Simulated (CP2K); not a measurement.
# NEXAFS of tetrahydrothiophene from linear-response TDDFT, part 2 of 2

Where do the core excitations of tetrahydrothiophene lie (S L₂,₃ edge), and which settings decide that?

CP2K 2026.2; core excitations of tetrahydrothiophene by linear-response TDDFT with core-valence separation.

So far. Step 2 (Geometry): The optimisation converged. Bond lengths (Å): C1–C2 1.532, C1–C5 1.531, C2–C3 1.532, C3–S4 1.841, S4–C5 1.841, C–H 1.097 to 1.100. Step 4 (GW2X correction, S L₂,₃ edge): The lowest line over the strength cut lies at 166.47 eV, against 163.31 eV (PBEh(45%), aug-cc-pVDZ).

### 5. Another functional, S L₂,₃ edge

Level of this step: core excitations by linear-response TDDFT with core-valence separation, all-electron GAPW, BHandHLYP, spin-orbit coupling (CP2K).

Changed: functional from PBEh(45%) to BHandHLYP.

run.inp reads:

```
&GLOBAL
  PROJECT mol
  RUN_TYPE ENERGY
  PRINT_LEVEL LOW
  PREFERRED_DIAG_LIBRARY SCALAPACK
&END GLOBAL
&FORCE_EVAL
  &DFT
    BASIS_SET_FILE_NAME EMSL_BASIS_SETS
    POTENTIAL_FILE_NAME POTENTIAL
    AUTO_BASIS RI_XAS MEDIUM
    CHARGE 0
    &MGRID
      CUTOFF 300
      REL_CUTOFF 50
      NGRIDS 5
    &END MGRID
    &QS
      METHOD GAPW
    &END QS
    &POISSON
      PERIODIC NONE
      PSOLVER WAVELET
    &END POISSON
    &SCF
      SCF_GUESS ATOMIC
      EPS_SCF 1.0E-07
      MAX_SCF 60
    &END SCF
    &RELATIVISTIC
      METHOD ZORA
      ZORA_TYPE MP
      TRANSFORMATION ATOM
    &END RELATIVISTIC
    &XC
      &XC_FUNCTIONAL
        &HYB_GGA_XC_BHANDHLYP
        &END HYB_GGA_XC_BHANDHLYP
      &END XC_FUNCTIONAL
      &HF
        FRACTION 0.5
        &MEMORY
          MAX_MEMORY 6000
        &END MEMORY
      &END HF
    &END XC
    &XAS_TDP
      &DONOR_STATES
        DEFINE_EXCITED BY_INDEX
        ATOM_LIST 4
        STATE_TYPES 2p
        N_SEARCH 9
        LOCALIZE
      &END DONOR_STATES
      TAMM_DANCOFF T
      N_EXCITED 16
      EXCITATIONS RCS_SINGLET
      EXCITATIONS RCS_TRIPLET
      SOC
      GRID S 150 200
      &KERNEL
        RI_REGION 3
        &XC_FUNCTIONAL
          &HYB_GGA_XC_BHANDHLYP
          &END HYB_GGA_XC_BHANDHLYP
        &END XC_FUNCTIONAL
        &EXACT_EXCHANGE
          FRACTION 0.5
        &END EXACT_EXCHANGE
      &END KERNEL
    &END XAS_TDP
    &LOCALIZE
    &END LOCALIZE
  &END DFT
  &SUBSYS
    &CELL
      ABC 13 13 13
      PERIODIC NONE
    &END CELL
    &TOPOLOGY
      &CENTER_COORDINATES
      &END CENTER_COORDINATES
    &END TOPOLOGY
    &COORD
      C     0.554681   -0.854091   -0.245245
      C    -0.866953   -0.540535    0.231250
      C    -1.160856    0.897967   -0.205952
      S     0.410240    1.831252    0.018336
      C     1.431716    0.312820    0.217718
      H     0.925171   -1.811363    0.149647
      H     0.570918   -0.918444   -1.343627
      H    -1.608836   -1.240654   -0.179769
      H    -0.913519   -0.612167    1.328371
      H    -1.458883    0.940474   -1.262673
      H    -1.945033    1.372726    0.396006
      H     1.714871    0.203544    1.273855
      H     2.346483    0.418470   -0.377916
    &END COORD
    &KIND C
      BASIS_SET aug-cc-pVDZ
      POTENTIAL ALL
    &END KIND
    &KIND S
      BASIS_SET aug-cc-pVDZ
      POTENTIAL ALL
    &END KIND
    &KIND H
      BASIS_SET aug-cc-pVDZ
      POTENTIAL ALL
    &END KIND
  &END SUBSYS
&END FORCE_EVAL
```

Started as:

```
OMP_NUM_THREADS=2 cp2k.psmp -i run.inp -o run.out
```

Numbers of over 12 decimals in the logs are rounded to 6 here.

The log of the run:

```text
 [... SCF ...]
 Total energy:                                              -556.963917
 [...]
  # Start of calculations for donor state of type 2p for atom   4 of kind S
    The following localized MO(s) have been associated with the donor state(s)
    based on the overlap with the components of a minimal STO basis:
                                             Spin   MO index     overlap(sum)
                                                1          7          1.33661
[...]
1         9      1.000
    Calculations done:
    First singlet XAS excitation energy (eV):                164.790643
    First triplet XAS excitation energy (eV):                164.619554
    First SOC XAS excitation energy (eV):                    164.257623
  !===========================================================================!
  !     End of TDDFPT driven X-rays absorption spectroscopy calculations      !
  !===========================================================================!
 ENERGY| Total FORCE_EVAL ( QS ) energy [hartree]           -556.963917
```

Elapsed: 2.7 min, on 2 threads of Arm Neoverse V2, shared host; peak memory 2 GiB.

The lowest line over the strength cut lies at 164.43 eV, against 163.31 eV (PBEh(45%), aug-cc-pVDZ).

### 6. Another basis, S L₂,₃ edge

Changed: basis from aug-cc-pVDZ to 6-31G*.

run.inp reads:

```
&GLOBAL
  PROJECT mol
  RUN_TYPE ENERGY
  PRINT_LEVEL LOW
  PREFERRED_DIAG_LIBRARY SCALAPACK
&END GLOBAL
&FORCE_EVAL
  &DFT
    BASIS_SET_FILE_NAME EMSL_BASIS_SETS
    POTENTIAL_FILE_NAME POTENTIAL
    AUTO_BASIS RI_XAS MEDIUM
    CHARGE 0
    &MGRID
      CUTOFF 300
      REL_CUTOFF 50
      NGRIDS 5
    &END MGRID
    &QS
      METHOD GAPW
    &END QS
    &POISSON
      PERIODIC NONE
      PSOLVER WAVELET
    &END POISSON
    &SCF
      SCF_GUESS ATOMIC
      EPS_SCF 1.0E-07
      MAX_SCF 60
    &END SCF
    &RELATIVISTIC
      METHOD ZORA
      ZORA_TYPE MP
      TRANSFORMATION ATOM
    &END RELATIVISTIC
    &XC
      &XC_FUNCTIONAL
        &HYB_GGA_XC_PBEH
          _BETA 0.45
        &END HYB_GGA_XC_PBEH
      &END XC_FUNCTIONAL
      &HF
        FRACTION 0.45
        &MEMORY
          MAX_MEMORY 6000
        &END MEMORY
      &END HF
    &END XC
    &XAS_TDP
      &DONOR_STATES
        DEFINE_EXCITED BY_INDEX
        ATOM_LIST 4
        STATE_TYPES 2p
        N_SEARCH 9
        LOCALIZE
      &END DONOR_STATES
      TAMM_DANCOFF T
      N_EXCITED 16
      EXCITATIONS RCS_SINGLET
      EXCITATIONS RCS_TRIPLET
      SOC
      GRID S 150 200
      &KERNEL
        RI_REGION 3
        &XC_FUNCTIONAL
          &HYB_GGA_XC_PBEH
            _BETA 0.45
          &END HYB_GGA_XC_PBEH
        &END XC_FUNCTIONAL
        &EXACT_EXCHANGE
          FRACTION 0.45
        &END EXACT_EXCHANGE
      &END KERNEL
    &END XAS_TDP
    &LOCALIZE
    &END LOCALIZE
  &END DFT
  &SUBSYS
    &CELL
      ABC 13 13 13
      PERIODIC NONE
    &END CELL
    &TOPOLOGY
      &CENTER_COORDINATES
      &END CENTER_COORDINATES
    &END TOPOLOGY
    &COORD
      C     0.554681   -0.854091   -0.245245
      C    -0.866953   -0.540535    0.231250
      C    -1.160856    0.897967   -0.205952
      S     0.410240    1.831252    0.018336
      C     1.431716    0.312820    0.217718
      H     0.925171   -1.811363    0.149647
      H     0.570918   -0.918444   -1.343627
      H    -1.608836   -1.240654   -0.179769
      H    -0.913519   -0.612167    1.328371
      H    -1.458883    0.940474   -1.262673
      H    -1.945033    1.372726    0.396006
      H     1.714871    0.203544    1.273855
      H     2.346483    0.418470   -0.377916
    &END COORD
    &KIND C
      BASIS_SET 6-31G*
      POTENTIAL ALL
    &END KIND
    &KIND S
      BASIS_SET 6-31G*
      POTENTIAL ALL
    &END KIND
    &KIND H
      BASIS_SET 6-31G*
      POTENTIAL ALL
    &END KIND
  &END SUBSYS
&END FORCE_EVAL
```

The log of the run:

```text
 [... SCF ...]
 Total energy:                                              -556.763564
 [...]
  # Start of calculations for donor state of type 2p for atom   4 of kind S
    The following localized MO(s) have been associated with the donor state(s)
    based on the overlap with the components of a minimal STO basis:
                                             Spin   MO index     overlap(sum)
                                                1          7          1.33429
[...]
1         9      1.000
    Calculations done:
    First singlet XAS excitation energy (eV):                163.228066
    First triplet XAS excitation energy (eV):                163.040827
    First SOC XAS excitation energy (eV):                    162.677538
  !===========================================================================!
  !     End of TDDFPT driven X-rays absorption spectroscopy calculations      !
  !===========================================================================!
 ENERGY| Total FORCE_EVAL ( QS ) energy [hartree]           -556.763564
```

The job ended after 31 s (2 threads; peak memory 1.2 GiB; 47 s of CPU time).

The lowest line over the strength cut lies at 162.87 eV, against 163.31 eV (PBEh(45%), aug-cc-pVDZ).

```
              atom  energy (eV)  states  strength, one atom
S4 (bonded to 2 C)       162.87       1              0.0021
                         163.15       1              0.0019
                         163.95       1              0.0018
                         164.22       1              0.0040
```

### 7. The S L₂,₃ edge level by level

```
           level  exact exchange (%)  S4 (eV)
       PBEh(45%)                  45    163.5
       BHandHLYP                  50    164.6
PBEh(45%) + GW2X                  45    166.6
```

First maxima of the broadened partial spectra.

### 8. Outcome

```json
{
  "S L₂,₃ edge, leading lines, PBEh(45%) + GW2X": "S4 167.80 eV"
}
```

What this shows: Lines are vertical, at one geometry, with no vibrational structure. GW2X ionisation energies and lines can be off by 1 to 2 eV either way, and a good line position may hide errors that cancel. Rydberg lines, and the discretised continuum above threshold, depend on the basis and the box.

[Banner, clock and machine lines of the logs are left out without a mark of their own.]

[Logs are printed without paths, hosts, clocks, repeated set-up lines and the standing remarks that a program may print on its own settings, such as how far it seeks lower states.]

[Hosts, paths, dates, database ids (printed as entryN), source tags and the programs' standing remarks are cut or masked in the printed files.]
